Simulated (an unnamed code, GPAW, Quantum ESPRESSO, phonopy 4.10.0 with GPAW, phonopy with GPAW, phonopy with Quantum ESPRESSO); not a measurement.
# Ca2Ir (Fm-3m): frozen phonons in the unit cell, part 2 of 2

Aim: the zone-centre modes of Ca2Ir (Fm-3m) from the forces on displaced atoms, in more than one program.

Quantum ESPRESSO 7.5; DFT LDA, scalar-relativistic, plane waves, JTH PAW pseudopotentials (first level; the others are named where they enter).

So far. Step 5 (From forces to phonons, Quantum ESPRESSO LDA (own cell)): The lowest optical mode at Γ lies at 152 cm⁻¹. Step 7 (Displaced cells, GPAW LDA (own cell)): The largest force component is 0.067 eV/Å.

The structure was built from a prototype and need not be the compound's stable phase.

## Step 8: From forces to phonons, GPAW LDA (own cell)

Level of this step: DFT LDA, scalar-relativistic, plane waves, GPAW PAW setups (phonopy 4.10.0 with GPAW).

The input, phonons.py:

```python
import numpy as np
import phonopy

ph = phonopy.load('phonopy_disp.yaml', produce_fc=False, is_nac=False)
f = np.load('forces.npy')
ph.forces = f - f.mean(axis=1, keepdims=True)
ph.produce_force_constants()
ph.symmetrize_force_constants()
ph.run_qpoints([[0, 0, 0]])
print('THz', np.round(ph.qpoints.frequencies[0], 3))
ph.set_irreps([0, 0, 0], degeneracy_tolerance=0.05)
ph.show_irreps()
```

Started as:

```bash
$ python phonons.py
```

Log:

```text
THz [-0.     0.     0.     4.512  4.512  4.512  6.494  6.494  6.494]

-------------------------------
  Irreducible representations
-------------------------------
q-point: [0. 0. 0.]
Point group: m-3m
Point group at q-point: m-3m

Original rotation matrices:

     1         2         3         4         5         6
 --------  --------  --------  --------  --------  --------
  1  0  0  -1  0  0   1  1  1  -1 -1 -1   0  1  0   0 -1  0
  0  1  0   0 -1  0   0  0 -1   0  0  1   1  0  0  -1  0  0
  0  0  1   0  0 -1  -1  0  0   1  0  0  -1 -1 -1   1  1  1

     7         8         9        10        11        12
 --------  --------  --------  --------  --------  --------
  0  0 -1   0  0  1  -1 -1 -1   1  1  1   0 -1  0   0  1  0
  1  1  1  -1 -1 -1   0  0  1   0  0 -1  -1  0  0   1  0  0
  0 -1  0   0  1  0   0  1  0   0 -1  0   0  0 -1   0  0  1

    13        14        15        16        17        18
 --------  --------  --------  --------  --------  --------
  0  0  1   0  0 -1  -1  0  0   1  0  0   0  0  1   0  0 -1
 -1 -1 -1   1  1  1   0 -1  0   0  1  0   1  0  0  -1  0  0
  1  0  0  -1  0  0   1  1  1  -1 -1 -1   0  1  0   0 -1  0

    19        20        21        22        23        24
 --------  --------  --------  --------  --------  --------
 -1  0  0   1  0  0  -1 -1 -1   1  1  1   0 -1  0   0  1  0
  1  1  1  -1 -1 -1   0  1  0   0 -1  0   0  0 -1   0  0  1
  0  0 -1   0  0  1   1  0  0  -1  0  0   1  1  1  -1 -1 -1

    25        26        27        28        29        30
 --------  --------  --------  --------  --------  --------
  0  1  0   0 -1  0   0  0 -1   0  0  1   1  0  0  -1  0  0
 -1 -1 -1   1  1  1   0 -1  0   0  1  0   0  0  1   0  0 -1
  0  0  1   0  0 -1  -1  0  0   1  0  0  -1 -1 -1   1  1  1

    31        32        33        34        35        36
 --------  --------  --------  --------  --------  --------
  1  1  1  -1 -1 -1   0  1  0   0 -1  0   0  0 -1   0  0  1
[...]
37        38        39        40        41        42
 --------  --------  --------  --------  --------  --------
[...]
43        44        45        46        47        48
 --------  --------  --------  --------  --------  --------
[...]
Transformation matrix:

 0.000  0.500  0.500
 0.500  0.000  0.500
 0.500  0.500  0.000

Rotation matrices after transformation matrix:

     E         i        C4        S4       C4^2       sgh
 --------  --------  --------  --------  --------  --------
[...]
C4        S4       C4^2       sgh       C2        sgd
 --------  --------  --------  --------  --------  --------
[...]
C4^2       sgh       C2        sgd       C3        S6
 --------  --------  --------  --------  --------  --------
[...]
C2        sgd       C3        S6        C4        S4
 --------  --------  --------  --------  --------  --------
[...]
C3        S6        C2        sgd       C3        S6
 --------  --------  --------  --------  --------  --------
[...]
C4        S4        C3        S6        C4        S4
 --------  --------  --------  --------  --------  --------
[...]
0  1  0   0 -1  0   0  0  1   0  0 -1   0  0  1   0  0 -1
  1  0  0  -1  0  0   1  0  0  -1  0  0   0 -1  0   0  1  0

    C3        S6        C2        sgd       C3        S6
 --------  --------  --------  --------  --------  --------
  0 -1  0   0  1  0  -1  0  0   1  0  0   0 -1  0   0  1  0
  0  0  1   0  0 -1   0  0  1   0  0 -1   0  0 -1   0  0  1
 -1  0  0   1  0  0   0  1  0   0 -1  0   1  0  0  -1  0  0

    C2        sgd       C3        S6        C4        S4
 --------  --------  --------  --------  --------  --------
 -1  0  0   1  0  0   0  1  0   0 -1  0   1  0  0  -1  0  0
  0  0 -1   0  0  1   0  0 -1   0  0  1   0  0 -1   0  0  1
  0 -1  0   0  1  0  -1  0  0   1  0  0   0  1  0   0 -1  0

Character table:

  1 (  -0.000): T1u
    ( 3,   0.0) ( 3, 180.0) ( 1,   0.0) ( 1, 180.0) ( 1, 180.0) ( 1,   0.0)
    ( 1,   0.0) ( 1, 180.0) ( 1, 180.0) ( 1,   0.0) ( 1, 180.0) ( 1,   0.0)
    ( 1, 180.0) ( 1,   0.0) ( 1, 180.0) ( 1,   0.0) ( 0,   0.0) ( 0,   0.0)
    ( 1, 180.0) ( 1,   0.0) ( 0,   0.0) ( 0,   0.0) ( 1,   0.0) ( 1, 180.0)
    ( 0,   0.0) ( 0,   0.0) ( 1, 180.0) ( 1,   0.0) ( 0,   0.0) ( 0,   0.0)
    ( 1,   0.0) ( 1, 180.0) ( 0,   0.0) ( 0,   0.0) ( 1,   0.0) ( 1, 180.0)
    ( 0,   0.0) ( 0,   0.0) ( 1, 180.0) ( 1,   0.0) ( 0,   0.0) ( 0,   0.0)
    ( 1, 180.0) ( 1,   0.0) ( 0,   0.0) ( 0,   0.0) ( 1,   0.0) ( 1, 180.0)

  4 (   4.512): T1u
    ( 3,   0.0) ( 3, 180.0) ( 1,   0.0) ( 1, 180.0) ( 1, 180.0) ( 1,   0.0)
    ( 1,   0.0) ( 1, 180.0) ( 1, 180.0) ( 1,   0.0) ( 1, 180.0) ( 1,   0.0)
    ( 1, 180.0) ( 1,   0.0) ( 1, 180.0) ( 1,   0.0) ( 0,   0.0) ( 0,   0.0)
    ( 1, 180.0) ( 1,   0.0) ( 0,   0.0) ( 0,   0.0) ( 1,   0.0) ( 1, 180.0)
    ( 0,   0.0) ( 0,   0.0) ( 1, 180.0) ( 1,   0.0) ( 0,   0.0) ( 0,   0.0)
    ( 1,   0.0) ( 1, 180.0) ( 0,   0.0) ( 0,   0.0) ( 1,   0.0) ( 1, 180.0)
    ( 0,   0.0) ( 0,   0.0) ( 1, 180.0) ( 1,   0.0) ( 0,   0.0) ( 0,   0.0)
    ( 1, 180.0) ( 1,   0.0) ( 0,   0.0) ( 0,   0.0) ( 1,   0.0) ( 1, 180.0)

  7 (   6.494): T2g
    ( 3,   0.0) ( 3,   0.0) ( 1, 180.0) ( 1, 180.0) ( 1, 180.0) ( 1, 180.0)
    ( 1, 180.0) ( 1, 180.0) ( 1, 180.0) ( 1, 180.0) ( 1,   0.0) ( 1,   0.0)
    ( 1, 180.0) ( 1, 180.0) ( 1,   0.0) ( 1,   0.0) ( 0,   0.0) ( 0,   0.0)
    ( 1,   0.0) ( 1,   0.0) ( 0,   0.0) ( 0,   0.0) ( 1, 180.0) ( 1, 180.0)
    ( 0,   0.0) ( 0,   0.0) ( 1,   0.0) ( 1,   0.0) ( 0,   0.0) ( 0,   0.0)
    ( 1, 180.0) ( 1, 180.0) ( 0,   0.0) ( 0,   0.0) ( 1, 180.0) ( 1, 180.0)
    ( 0,   0.0) ( 0,   0.0) ( 1,   0.0) ( 1,   0.0) ( 0,   0.0) ( 0,   0.0)
    ( 1,   0.0) ( 1,   0.0) ( 0,   0.0) ( 0,   0.0) ( 1, 180.0) ( 1, 180.0)
```

Worked out from the results:

```yaml
highest_optical_zone_centre_mode_no_lo_to_term: 216.6 cm⁻¹
lowest_optical_zone_centre_mode: 150.5 cm⁻¹
```

No LO-TO term; unit eigenvectors of the mass-weighted matrix. Modes at Γ, with each element's share of the kinetic energy:

```tsv
mode	frequency (cm⁻¹)	symmetry	Ca %	Ir %
1	0.0	T1u	29	71
2	0.0	T1u	29	71
3	0.0	T1u	29	71
4	150.5	T1u	71	29
5	150.5	T1u	71	29
6	150.5	T1u	71	29
7	216.6	T2g	100	0
8	216.6	T2g	100	0
9	216.6	T2g	100	0
```

The highest optical mode goes from 217.0 cm⁻¹ in the first level to 216.6 cm⁻¹, in a cell 1.0 % larger.

## Step 9: The two compared: Quantum ESPRESSO LDA JTH PAW 40 (own cell) and GPAW LDA 500 (own cell)

Modes are matched by rank at each shared wavevector, so modes of unlike symmetry can be paired where their order differs.

Worked out from the results:

- root-mean-square difference: 0.93 cm⁻¹
- largest difference: 1.25 cm⁻¹

Mode numbers are those of the first run; the acoustic modes at Γ are left out. Frequencies side by side, by row:

```tsv
q (reciprocal lattice)	mode	Quantum ESPRESSO LDA JTH PAW 40 (own cell) (cm⁻¹)	GPAW LDA 500 (own cell) (cm⁻¹)
0 0 0	4	151.8	150.5
0 0 0	5	151.8	150.5
0 0 0	6	151.8	150.5
0 0 0	7	217	216.6
0 0 0	8	217	216.6
0 0 0	9	217	216.6
```

The largest difference on the solved modes is 1.25 cm⁻¹, 0.58 % of the first level's highest frequency.

## Step 10: The ladder

Results are set side by side.

Optical modes at the zone centre, no LO-TO term. Levels:

```tsv
level	volume (Å³/atom)	highest (cm⁻¹)	median (cm⁻¹)	lowest optical (cm⁻¹)	imaginary modes
Quantum ESPRESSO LDA JTH PAW 40 (own cell)	24.67	217	184.4	151.8	0
GPAW LDA 500 (own cell)	24.93	216.6	183.6	150.5	0
```

The highest mode spans 216.6 to 217.0 cm⁻¹ over the rows.

## Step 11: What came out

```yaml
space_group_after_relaxation: Fm-3m
highest_and_lowest_optical_mode_quantum_espresso_lda_jth_paw_40_own_cell: 217 and 152 cm⁻¹
highest_and_lowest_optical_mode_gpaw_lda_500_own_cell: 217 and 150 cm⁻¹
highest_optical_zone_centre_mode_no_lo_to_term_first_level: 217 cm⁻¹
```

In words: With Quantum ESPRESSO LDA the optical modes of Ca2Ir at the zone centre run from 152 to 217 cm⁻¹, so it is stable at Γ. Each in its own relaxed cell, GPAW LDA 500 misses Quantum ESPRESSO LDA JTH PAW 40 by 0.43 % of its highest frequency (root mean square). Where modes are paired by rank, a crossing of modes can hide larger changes than these shares show. No row of the table has an imaginary mode at the zone centre; other wavevectors were not solved. These are harmonic frequencies at zero temperature: anharmonic shifts and linewidths and thermal expansion are left out. Spin-orbit coupling is left out, which can matter for the heavy elements here. In a metal the frequencies hang on the k mesh and the smearing, most of all near Kohn anomalies. The runs are without spin polarisation, although the cell has an odd electron count or an open d or f shell, so a magnetic state was not tested. The unnamed code's run uses PAW files made for PBE under another functional. The structure is a hypothetical one, built on a prototype. The electrons are smeared by 0.1 eV in the forces, which acts like an electron temperature; in a metal or semimetal, modes can move by several per cent with it and with the k mesh.

Measured cost of this study's runs, whether or not they are used above (LDA, Ca2Ir, 3 atoms), on shared hosts:

| program | run | k-mesh | cutoff | supercell | hardware | wall time |
| --- | --- | --- | --- | --- | --- | --- |
| unnamed code | SCF | 6×6×6 | 420 eV | – | 4 threads of Arm Neoverse V2 | 0.59 s |

[Host names and launcher messages were left out of these logs when they were recorded.]

[Logs are printed without paths, hosts, clocks, repeated set-up lines and the standing remarks that a program may print on its own settings, such as how far it seeks lower states.]

[Hosts, paths, dates, database ids (printed as entryN), source tags and the programs' standing remarks are cut or masked in the printed files.]
